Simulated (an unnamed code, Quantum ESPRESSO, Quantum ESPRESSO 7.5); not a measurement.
## Complex bands of CdF2, fluorite type, lattice constant set to 5.538 Å

How good a tunnel barrier is CdF2, fluorite type, lattice constant set to 5.538 Å?

Method: plane-wave DFT, LDA, GBRV ultrasoft pseudopotentials (cross-check by the unnamed code with PAW datasets), in Quantum ESPRESSO 7.5.

## Step 1: Set-up

It takes space group Fm-3m (No. 225, cubic). Conventional cell: a = 5.538 Å, b = 5.538 Å, c = 5.538 Å, α = 90.00°, β = 90.00°, γ = 90.00°. Nearest to Cd lie 8 F at 2.40 Å. Nearest to F lie 4 Cd at 2.40 Å. Farther neighbours and most contacts between anions are not listed.

## Step 2: Ground state

pwcond needs a cell whose third axis lies along the current and stands perpendicular to the other two.

scf.in

```
&control
  prefix = 'scf'
  outdir = './out'
  pseudo_dir = './pseudo'
  calculation = 'scf'
  tprnfor = .true.
/
&system
  ibrav = 0
  nat = 6
  ntyp = 2
  ecutwfc = 40
  ecutrho = 200
  occupations = 'fixed'
  nbnd = 30
/
&electrons
  conv_thr = 1e-09
  mixing_beta = 0.6
  electron_maxstep = 120
/
ATOMIC_SPECIES
  Cd  112.4140  cd_lda_v1.uspp.F.UPF
  F   18.9984  f_lda_v1.4.uspp.F.UPF
CELL_PARAMETERS angstrom
  3.91595735421110 0.00000000000000 0.00000000000000
  0.00000000000000 3.91595735421110 0.00000000000000
  0.00000000000000 0.00000000000000 5.53800000000000
ATOMIC_POSITIONS crystal
  Cd  0.000000000000 0.000000000000 0.000000000000
  F   0.500000000000 0.000000000000 0.250000000000
  F   0.000000000000 0.500000000000 0.250000000000
  Cd  0.500000000000 0.500000000000 0.500000000000
  F   0.500000000000 0.000000000000 0.750000000000
  F   0.000000000000 0.500000000000 0.750000000000
K_POINTS automatic
  6 6 6 0 0 0
```

The run is started by

```sh
> OMP_NUM_THREADS=1 mpirun -n 2 pw.x -nk 2 -in scf.in > scf.out
```

The program printed:

```text
Program PWSCF v.7.5 starts
[citation notice left out]

     Parallel version (MPI & OpenMP), running on       2 processor cores
     Number of MPI processes:                 2
     Threads/MPI process:                     1

     MPI processes distributed on     1 nodes
[...]
Current dimensions of program PWSCF are:
     Max number of different atomic species (ntypx) = 10
     Max number of k-points (npk) =  40000
     Max angular momentum in pseudopotentials (lmaxx) =  4
     Found identity + ( -0.5000 -0.5000 -0.5000) symmetry
     This is a supercell, fractional translations are disabled
     Message from routine setup:
     using ibrav=0 with symmetry is DISCOURAGED, use correct ibrav instead

     K-points division:     npool     =       2
     Subspace diagonalization in iterative solution of the eigenvalue problem:
     a serial algorithm will be used

     G-vector sticks info
     --------------------
     sticks:   dense  smooth     PW     G-vecs:    dense   smooth      PW
     Sum         877     697    213                27355    19603    3299

     Using Slab Decomposition

     bravais-lattice index     =            0
     lattice parameter (alat)  =       7.4001  a.u.
     unit-cell volume          =     573.0935 (a.u.)^3
     number of atoms/cell      =            6
     number of atomic types    =            2
     number of electrons       =        52.00
     number of Kohn-Sham states=           30
     kinetic-energy cutoff     =      40.0000  Ry
     charge density cutoff     =     200.0000  Ry
     scf convergence threshold =      1.0E-09
     mixing beta               =       0.6000
     number of iterations used =            8  plain     mixing
     Exchange-correlation=  SLA  PZ   NOGX NOGC
                           (   1   1   0   0   0   0   0)

     celldm(1)=   7.400087  celldm(2)=   0.000000  celldm(3)=   0.000000
     celldm(4)=   0.000000  celldm(5)=   0.000000  celldm(6)=   0.000000

     crystal axes: (cart. coord. in units of alat)
               a(1) = (   1.000000   0.000000   0.000000 )
               a(2) = (   0.000000   1.000000   0.000000 )
               a(3) = (   0.000000   0.000000   1.414214 )

     reciprocal axes: (cart. coord. in units 2 pi/alat)
               b(1) = (  1.000000  0.000000  0.000000 )
               b(2) = (  0.000000  1.000000  0.000000 )
               b(3) = (  0.000000  0.000000  0.707107 )

     PseudoPot. # 1 for Cd read from file:
     ./pseudo/cd_lda_v1.uspp.F.UPF
     Pseudo is Ultrasoft + core correction, Zval = 12.0
     Generated by new atomic code, or converted to UPF format
     Using radial grid of  889 points,  6 beta functions with:
                l(1) =   0
                l(2) =   0
                l(3) =   1
                l(4) =   1
                l(5) =   2
                l(6) =   2
     Q(r) pseudized with  6 coefficients,  rinner =    1.000   1.000   1.000
                                                       1.000   1.000

     PseudoPot. # 2 for F  read from file:
     ./pseudo/f_lda_v1.4.uspp.F.UPF
     Pseudo is Ultrasoft, Zval =  7.0
     Generated by new atomic code, or converted to UPF format
     Using radial grid of  799 points,  4 beta functions with:
                l(1) =   0
                l(2) =   0
                l(3) =   1
                l(4) =   1
     Q(r) pseudized with  8 coefficients,  rinner =    0.950   0.950   0.950

     atomic species   valence    mass     pseudopotential
     Cd               12.00   112.41400     Cd( 1.00)
     F                 7.00    18.99840     F ( 1.00)

     16 Sym. Ops., with inversion, found

   Cartesian axes

     site n.     atom                  positions (alat units)
         1        Cd     tau(   1) = (   0.0000000   0.0000000   0.0000000  )
         2        F      tau(   2) = (   0.5000000   0.0000000   0.3535534  )
         3        F      tau(   3) = (   0.0000000   0.5000000   0.3535534  )
         4        Cd     tau(   4) = (   0.5000000   0.5000000   0.7071068  )
         5        F      tau(   5) = (   0.5000000   0.0000000   1.0606602  )
         6        F      tau(   6) = (   0.0000000   0.5000000   1.0606602  )

     number of k points=    40
                       cart. coord. in units 2pi/alat
        k(    1) = (   0.0000000   0.0000000   0.0000000), wk =   0.0092593
        k(    2) = (   0.0000000   0.0000000   0.1178511), wk =   0.0185185
        k(    3) = (   0.0000000   0.0000000   0.2357023), wk =   0.0185185
        k(    4) = (   0.0000000   0.0000000  -0.3535534), wk =   0.0092593
        k(    5) = (   0.0000000   0.1666667   0.0000000), wk =   0.0370370
        k(    6) = (   0.0000000   0.1666667   0.1178511), wk =   0.0740741
        k(    7) = (   0.0000000   0.1666667   0.2357023), wk =   0.0740741
        k(    8) = (   0.0000000   0.1666667  -0.3535534), wk =   0.0370370
        k(    9) = (   0.0000000   0.3333333   0.0000000), wk =   0.0370370
        k(   10) = (   0.0000000   0.3333333   0.1178511), wk =   0.0740741
[...]
k(   40) = (  -0.5000000  -0.5000000  -0.3535534), wk =   0.0092593

     Dense  grid:    27355 G-vectors     FFT dimensions: (  36,  36,  48)

     Smooth grid:    19603 G-vectors     FFT dimensions: (  30,  30,  45)

     Estimated max dynamical RAM per process >      85.89 MB

     Estimated total dynamical RAM >     165.11 MB

     Check: negative core charge=   -0.000002

     Initial potential from superposition of free atoms

     starting charge      50.9999, renormalised to      52.0000

     negative rho (up, down):  3.761E-02 0.000E+00
     Starting wfcs are   34 randomized atomic wfcs

     total cpu time spent up to now is        1.5 secs

     per-process dynamical memory:    48.6 Mb

     Self-consistent Calculation

     iteration #  1     ecut=    40.00 Ry     beta= 0.60
     Davidson diagonalization with overlap
     ethr =  1.00E-02,  avg # of iterations =  2.0

     Threshold (ethr) on eigenvalues was too large:
     Diagonalizing with lowered threshold

     Davidson diagonalization with overlap
     ethr =  3.88E-04,  avg # of iterations =  1.6

     negative rho (up, down):  3.713E-02 0.000E+00

     total cpu time spent up to now is        4.0 secs

     total energy              =    -423.48882924 Ry
     estimated scf accuracy    <       0.19514590 Ry

     iteration #  2     ecut=    40.00 Ry     beta= 0.60
[...]
negative rho (up, down):  3.742E-02 0.000E+00

[...]
total energy              =    -423.52872132 Ry
     estimated scf accuracy    <       0.12650989 Ry

     iteration #  3     ecut=    40.00 Ry     beta= 0.60
[...]
negative rho (up, down):  3.748E-02 0.000E+00

[...]
total energy              =    -423.55242457 Ry
     estimated scf accuracy    <       0.00353836 Ry

     iteration #  4     ecut=    40.00 Ry     beta= 0.60
[...]
negative rho (up, down):  3.745E-02 0.000E+00

[...]
total energy              =    -423.55260817 Ry
     estimated scf accuracy    <       0.00017603 Ry

     iteration #  5     ecut=    40.00 Ry     beta= 0.60
[...]
negative rho (up, down):  3.748E-02 0.000E+00

[...]
total energy              =    -423.55270157 Ry
     estimated scf accuracy    <       0.00000378 Ry

     iteration #  6     ecut=    40.00 Ry     beta= 0.60
[...]
negative rho (up, down):  3.748E-02 0.000E+00

[...]
total energy              =    -423.55270511 Ry
     estimated scf accuracy    <       0.00000356 Ry

     iteration #  7     ecut=    40.00 Ry     beta= 0.60
[...]
negative rho (up, down):  3.749E-02 0.000E+00

[...]
total energy              =    -423.55270572 Ry
     estimated scf accuracy    <       0.00000001 Ry

     iteration #  8     ecut=    40.00 Ry     beta= 0.60
[...]
negative rho (up, down):  3.749E-02 0.000E+00

[...]
total energy              =    -423.55270573 Ry
     estimated scf accuracy    <          6.0E-09 Ry

     iteration #  9     ecut=    40.00 Ry     beta= 0.60
[...]
negative rho (up, down):  3.749E-02 0.000E+00

[...]
End of self-consistent calculation

          k = 0.0000 0.0000 0.0000 (  2477 PWs)   bands (ev):

   -16.7696 -16.3692 -16.1240 -15.8166  -2.1057  -2.1057  -2.1057  -1.8812
    -1.3384  -1.3384  -1.1465  -1.1465  -1.0496  -0.9283   0.2600   0.6228
     0.6228   2.4417   2.4417   2.4417   2.7271   2.7271   2.7271   2.8746
     3.1967   3.1967   5.7545  10.3335  12.1576  14.5996

          k = 0.0000 0.0000 0.1179 (  2465 PWs)   bands (ev):

   -16.7442 -16.3975 -16.1043 -15.8381  -2.0724  -2.0724  -2.0286  -1.8065
    -1.4247  -1.4247  -1.1721  -1.1400  -1.0562  -1.0088   0.3296   0.7700
     0.7700   2.1527   2.3129   2.3129   2.7346   2.7760   2.7760   2.8619
     3.1683   3.1683   6.1020   9.8717  12.2814  14.7302

          k = 0.0000 0.0000 0.2357 (  2457 PWs)   bands (ev):

   -16.6737 -16.4736 -16.0499 -15.8963  -1.9737  -1.9737  -1.8165  -1.6203
    -1.6159  -1.6159  -1.2566  -1.2276  -1.1224  -1.0739   0.5560   1.1317
     1.1317   1.5518   1.9978   1.9978   2.7564   2.8287   2.8715   2.8715
     3.0908   3.0908   6.9024   8.9190  12.6176  13.9117

          k = 0.0000 0.0000-0.3536 (  2486 PWs)   bands (ev):

   -16.5751 -16.5751 -15.9740 -15.9740  -1.8155  -1.8155  -1.8155  -1.8155
    -1.5239  -1.5239  -1.4121  -1.4121  -1.0983  -1.0982   0.9703   0.9703
     1.5759   1.5759   1.5759   1.5759   2.7898   2.7898   2.9833   2.9833
     2.9833   2.9833   7.8822   7.8822  13.1653  13.1653

          k = 0.0000 0.1667 0.0000 (  2463 PWs)   bands (ev):

   -16.7193 -16.3372 -16.1588 -15.8593  -2.0482  -2.0434  -1.9467  -1.7915
    -1.3817  -1.2709  -1.1776  -1.1470  -1.1159  -1.0312   0.1269   0.7991
     0.8855   1.8948   2.2191   2.3541   2.6515   2.7337   2.7406   2.8024
     3.0210   3.1430   6.4157  10.3419  12.6479  14.1675

          k = 0.0000 0.1667 0.1179 (  2450 PWs)   bands (ev):

   -16.6949 -16.3642 -16.1395 -15.8803  -2.0227  -2.0227  -1.8666  -1.7412
    -1.4741  -1.3611  -1.1653  -1.1653  -1.0898  -1.0432   0.2020   0.9137
     0.9740   1.7180   2.2465   2.2465   2.5313   2.7293   2.7755   2.7755
     2.9784   3.1175   6.7012   9.9953  12.5425  14.0704

[...]
highest occupied, lowest unoccupied level (ev):     3.2773    5.7545

!    total energy              =    -423.55270573 Ry
     estimated scf accuracy    <          4.2E-10 Ry

     The total energy is the sum of the following terms:
     one-electron contribution =    -132.66733521 Ry
     hartree contribution      =     107.51526871 Ry
     xc contribution           =    -114.45646845 Ry
     ewald contribution        =    -283.94417078 Ry

     convergence has been achieved in   9 iterations

     negative rho (up, down):  3.749E-02 0.000E+00

     Forces acting on atoms (cartesian axes, Ry/au):

     atom    1 type  1   force =     0.00000000    0.00000000    0.00000000
     atom    2 type  2   force =     0.00000000    0.00000000    0.00000018
     atom    3 type  2   force =     0.00000000    0.00000000    0.00000018
     atom    4 type  1   force =     0.00000000    0.00000000    0.00000000
     atom    5 type  2   force =     0.00000000    0.00000000   -0.00000018
     atom    6 type  2   force =     0.00000000    0.00000000   -0.00000018

     Total force =     0.000000     Total SCF correction =     0.000002
     SCF correction compared to forces is large: reduce conv_thr to get better values

[...]
=------------------------------------------------------------------------------=
   JOB DONE.
=------------------------------------------------------------------------------=
```

Wall time 19 s (2 MPI ranks of Intel Xeon Platinum 8488C (Sapphire Rapids), shared host); peak memory 0.26 GiB; 38 s of CPU time.

Numbers from this step:

```
free energy                          : -5762.7281 eV
valence top, on the run's zero       : 3.277 eV
conduction bottom, on the run's zero : 5.755 eV
gap by band count                    : 2.477 eV
```

The program's own clock; routines nest. Time by routine:

```csv
routine,wall time (s),calls
PWSCF,18.29,1
electrons,16.5,1
c_bands,13.86,10
cegterg,12.58,200
h_psi,8.76,843
fftw,7.18,40784
vloc_psi,7.14,843
sum_band,2.18,10
init_run,1.44,1
calbec,1.19,1123
h_psi:calbec,0.84,843
add_vuspsi,0.71,843
s_psi,0.7,843
wfcinit,0.62,1
```

The run needed 9 iterations to bring the estimated error under 1e-09 Ry.

(Part 1 of 4 ends here.)

[Logs are printed without paths, hosts, clocks, repeated set-up lines and the standing remarks that a program may print on its own settings, such as how far it seeks lower states.]

[Hosts, paths, dates, database ids (printed as entryN), source tags and the programs' standing remarks are cut or masked in the printed files.]

[Maps of the electrostatic potential energy from the unnamed code leave out the sawtooth potential of an applied field or a dipole correction, so their vacuum need not be flat; planar profiles and work functions include it.]
